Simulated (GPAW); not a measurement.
# Ballistic transport through a Ti chain with one Na atom in line, cheap and dear, part 2 of 2

Aim: T(E), conductance and thermopower of a Ti chain with one Na atom in line, and what cheaper settings cost in accuracy.

GPAW 26.7.0; GPAW LCAO, PAW setups; Landauer transmission from Green's functions with principal layers (ASE), zero bias.

So far, transmission at the Fermi level (one spin): step 2 (GPAW, dzp, PBE, GPAW) 0.844; step 3 (basis szp(dzp), PBE, GPAW) 0.887; step 4 (basis sz(dzp), PBE, GPAW) 0.879; step 5 (RPBE) 0.834.

### Step 8. Mixing 0.02, potential alignment off

Mixing changes the road to self-consistency, not its end. The mixing history changes the road to self-consistency, not its end. Without the shift, lead and junction are matched by their Fermi levels alone. The SCF mesh sets the Fermi level of the repeated cell.

This step: GPAW LCAO, PAW setups; Landauer transmission from Green's functions with principal layers (ASE), zero bias (GPAW 26.7.0).

run.py

```python
import json
import numpy as np
from ase import Atoms
from ase.transport.calculators import TransportCalculator
from gpaw import GPAW, FermiDirac
from gpaw.lcao.tools import get_lcao_hamiltonian
from scipy.linalg import eigh

# The junction with lead layers at both ends, along the third cell vector
device = Atoms(
    ['Ti', 'Ti', 'Ti', 'Ti', 'Ti', 'Ti', 'Ti', 'Na', 'Ti', 'Ti', 'Ti', 'Ti', 'Ti', 'Ti', 'Ti'],
    positions=[
        [4.50000, 4.50000, 1.15000],
        [4.50000, 4.50000, 3.45000],
        [4.50000, 4.50000, 5.75000],
        [4.50000, 4.50000, 8.05000],
        [4.50000, 4.50000, 10.35000],
        [4.50000, 4.50000, 12.65000],
        [4.50000, 4.50000, 14.95000],
        [4.50000, 4.50000, 17.69510],
        [4.50000, 4.50000, 20.44020],
        [4.50000, 4.50000, 22.74020],
        [4.50000, 4.50000, 25.04020],
        [4.50000, 4.50000, 27.34020],
        [4.50000, 4.50000, 29.64020],
        [4.50000, 4.50000, 31.94020],
        [4.50000, 4.50000, 34.24020]],
    cell=[[9.0, 0.0, 0.0], [0.0, 9.0, 0.0], [0.0, 0.0, 35.3902]],
    pbc=True)

# One principal layer of the lead: the first 5 atoms of the device
lead = Atoms(
    ['Ti', 'Ti', 'Ti', 'Ti', 'Ti'],
    positions=[
        [4.50000, 4.50000, 1.15000],
        [4.50000, 4.50000, 3.45000],
        [4.50000, 4.50000, 5.75000],
        [4.50000, 4.50000, 8.05000],
        [4.50000, 4.50000, 10.35000]],
    cell=[[9.0, 0.0, 0.0], [0.0, 9.0, 0.0], [0.0, 0.0, 11.5]],
    pbc=True)

settings = dict(mode='lcao', basis='dzp', xc='PBE', h=0.2,
                occupations=FermiDirac(0.1), maxiter=250,
                mixer=dict(beta=0.02, nmaxold=12, weight=100.0),
                convergence=dict(density=0.0001))
energies = np.arange(-3, 3 + 1e-9, 0.075)
eta = 0.0001
n1, n2 = 1, 1
# k and -k transmit alike, so half of the mesh across the current serves
mesh = [(i, j) for i in range(n1) for j in range(n2) if (i, j) <= (-i % n1, -j % n2)]
weights = np.array([1 if (i, j) == (-i % n1, -j % n2) else 2 for i, j in mesh]) / (n1 * n2)

# [... helper functions left out ...]
fermi_lead = ground_state(lead, (1, 1, 10), 'lead.txt')
fermi_device = ground_state(device, (1, 1, 6), 'device.txt')
# [... loop over the mesh left out, but for ...]
        # Lead and device are aligned by their Fermi levels alone
        shift = 0.0
# [...]
kT = 8.617333e-5 * 300
bias = [0.1, 0.2, 0.5, 1.0, 1.5, 2.0]
# [... integrals and printing left out ...]
```

Started as:

```
$ OMP_NUM_THREADS=1 OPENBLAS_NUM_THREADS=1 python run.py
```

The program printed:

```text
basis functions: device 423, principal layer 145
Fermi level: lead -2.0138 eV, device -2.0211 eV; lead shifted by 0.0000 eV
largest coupling past the next layer 1.94e-07 eV, largest misfit of the first layer 0.041 eV
  E-E_F (eV)   T (one spin)  [channel counts left out]
    -3.000    9.6662e-06
    -2.925    9.7887e-06
    -2.850    9.9894e-06
    -2.775    1.0456e-05
    -2.700    1.3120e-05
    -2.625    9.2634e-03
    -2.550    4.3438e-02
    -2.475    7.8340e-02
    -2.400    1.1664e-01
    -2.325    1.5964e-01
    -2.250    2.0808e-01
    -2.175    2.6005e-01
    -2.100    3.1649e-01
    -2.025    3.7346e-01
    -1.950    4.2833e-01
    -1.875    4.7865e-01
[...]
2.475    8.3641e-01
     2.550    8.4170e-01
     2.625    8.4950e-01
     2.700    8.6320e-01
     2.775    8.9296e-01
     2.850    9.9624e-01
     2.925    9.9538e-01
     3.000    9.9359e-01
conductance at 300 K: 0.84478 G0 a cell; thermopower -1.733 uV/K
current from the zero-bias T(E) at 0.1 V: 6.5445 uA
current from the zero-bias T(E) at 0.2 V: 13.084 uA
current from the zero-bias T(E) at 0.5 V: 32.634 uA
current from the zero-bias T(E) at 1.0 V: 64.902 uA
current from the zero-bias T(E) at 1.5 V: 96.749 uA
current from the zero-bias T(E) at 2.0 V: 127.97 uA
```

Run time: 5.4 min. Hardware: 1 thread of Arm Neoverse V1, shared host; peak memory 1.5 GiB.

Numbers from this step:

| Quantity | Value |
| --- | --- |
| conductance | 0.8448 G₀ |
| largest coupling past the next principal layer | 1.94e-7 eV |
| largest misfit of the first principal layer | 0.04132 eV |
| shift that aligns the lead | 0 eV |
| transmission at the Fermi level (one spin) | 0.8452 |

One spin. Table of transmission, zone mean by energy, zero at the Fermi level:

```
energy (eV)  transmission, zone mean
      -3.00                   9.7e-6
      -2.77                   1.0e-5
      -2.55                   0.0434
      -2.40                    0.117
      -2.17                    0.260
      -1.95                    0.428
      -1.73                    0.561
      -1.57                    0.619
      -1.35                    0.679
      -1.12                    0.718
      -0.90                    0.739
      -0.75                    0.745
      -0.53                    0.755
      -0.30                    0.783
      -0.07                    0.829
       0.00                    0.845
       0.07                    0.860
       0.30                    0.889
       0.53                    0.899
       0.75                    0.883
       0.90                    0.869
       1.12                    0.860
       1.35                    0.853
       1.57                    0.847
       1.73                    0.841
       1.95                    0.831
       2.17                    0.827
       2.40                    0.830
       2.55                    0.842
       2.77                    0.893
       3.00                    0.994
```

Not self-consistent under bias; the bias window is split evenly. Current through one cell, from the zero-bias transmission against bias:

```
bias (V)  current through one cell, from the zero-bias transmission (μA)
   0.100                                                            6.54
   0.200                                                            13.1
   0.500                                                            32.6
   1.000                                                            64.9
   1.500                                                            96.7
   2.000                                                             128
```

Table of transmission of the three most open eigenchannels by energy, zero at the Fermi level:

```
energy (eV)  channel 1  channel 2  channel 3
    -2.7750     1.0e-5    3.0e-12    1.9e-12
    -2.4750     0.0783     1.0e-5    1.8e-12
    -2.2500      0.208     1.0e-5    1.7e-12
    -2.0250      0.373     1.0e-5    1.6e-12
    -1.7250      0.561     1.0e-5    1.4e-12
    -1.5000      0.642     1.1e-5          0
    -1.2750      0.692    0.00258    0.00258
    -0.9750      0.728    0.00428    0.00290
    -0.7500      0.735    0.00512    0.00512
    -0.5250      0.741    0.00728    0.00728
    -0.2250      0.777    0.00978    0.00978
     0.0000      0.821     0.0116     0.0116
     0.2250      0.858     0.0112     0.0112
     0.5250      0.879    0.00973    0.00973
     0.7500      0.875    0.00329    0.00329
     0.9750      0.865     6.9e-4     1.2e-5
     1.2750      0.867     5.8e-4     1.2e-5
     1.5000      0.849     4.5e-4     1.2e-5
     1.7250      0.841     3.5e-4     1.2e-5
     2.0250      0.828     2.5e-4     1.2e-5
     2.2500      0.827     1.9e-4     1.1e-5
     2.4750      0.836     1.4e-4     1.1e-5
     2.7750      0.893     3.4e-5     1.2e-5
     3.0000      0.994     8.2e-6          0
```

The conductance equals that of the dzp run to 0.2 %.

### Step 9. Another change of settings

A last run, with other settings again.

Edit run.py of step 8 so:

```diff
@@ -42,5 +42,5 @@
 
-settings = dict(mode='lcao', basis='dzp', xc='PBE', h=0.2,
-                occupations=FermiDirac(0.1), maxiter=250,
-                mixer=dict(beta=0.02, nmaxold=12, weight=100.0),
+settings = dict(mode='lcao', basis='dzp', xc='pbe96', h=0.2,
+                occupations=FermiDirac(0.1), maxiter=50,
+                mixer=dict(beta=0.1, nmaxold=8, weight=100.0),
                 convergence=dict(density=0.0001))
@@ -55,6 +55,6 @@
 fermi_lead = ground_state(lead, (1, 1, 10), 'lead.txt')
-fermi_device = ground_state(device, (1, 1, 6), 'device.txt')
+fermi_device = ground_state(device, (1, 1, 2), 'device.txt')
 # [... loop over the mesh left out, but for ...]
-        # Lead and device are aligned by their Fermi levels alone
-        shift = 0.0
+        # Shift the lead onto the potential of the device's first layer
+        shift = ((H[:, 0, 0] - H0[:, 0, 0]) / S0[0, 0]).real.mean()
 # [...]
```

The program printed:

```text
NameError: Unknown functional: pbe96.
```

The job ended after 1 s (1 thread; peak memory 0.1 GiB).

The input was rejected at the start.

The program's message: “NameError: Unknown functional: pbe96.”

The change that led to it: xc = "pbe96".

### Step 10. Results

```yaml
conductance: 0.844 G₀
transmission_at_the_fermi_level_mean_of_the_spins: 0.844
```

In the dzp basis the junction conducts 0.844 G₀ at 300 K, with T = 0.844 a spin at the Fermi level; the sz basis reaches that conductance within 10 %. At the Fermi level the three most open eigenchannels pass 0.82, 0.012 and 0.012. Measured against the first run (dzp), the nearest curve is that of dzp-RPBE (r.m.s. 0.026) and the farthest that of szp (0.085). Over the compared runs wall time goes from 109 s (sz) to 240 s (dzp-RPBE), on a shared host. The geometry was built from estimated bond lengths and not relaxed, so the numbers describe this model structure. The run had no spin polarisation, so a magnetic state, which chains and small molecules with open shells often have, wasn't tested. An evenly spaced straight chain is an idealisation: free chains tend to dimerise, zigzag or, where a band edge lies near the Fermi level, turn magnetic. The currents use the zero-bias T(E) throughout, which holds only while the bias is small against the distance to the nearest feature. The thermopower isn't quoted: it samples T(E) farther from the Fermi level than the conductance does, and the energy grid wasn't tested for it.

[Logs are printed without paths, hosts, clocks, repeated set-up lines and the standing remarks that a program may print on its own settings, such as how far it seeks lower states.]

[Hosts, paths, dates, database ids (printed as entryN), source tags and the programs' standing remarks are cut or masked in the printed files.]
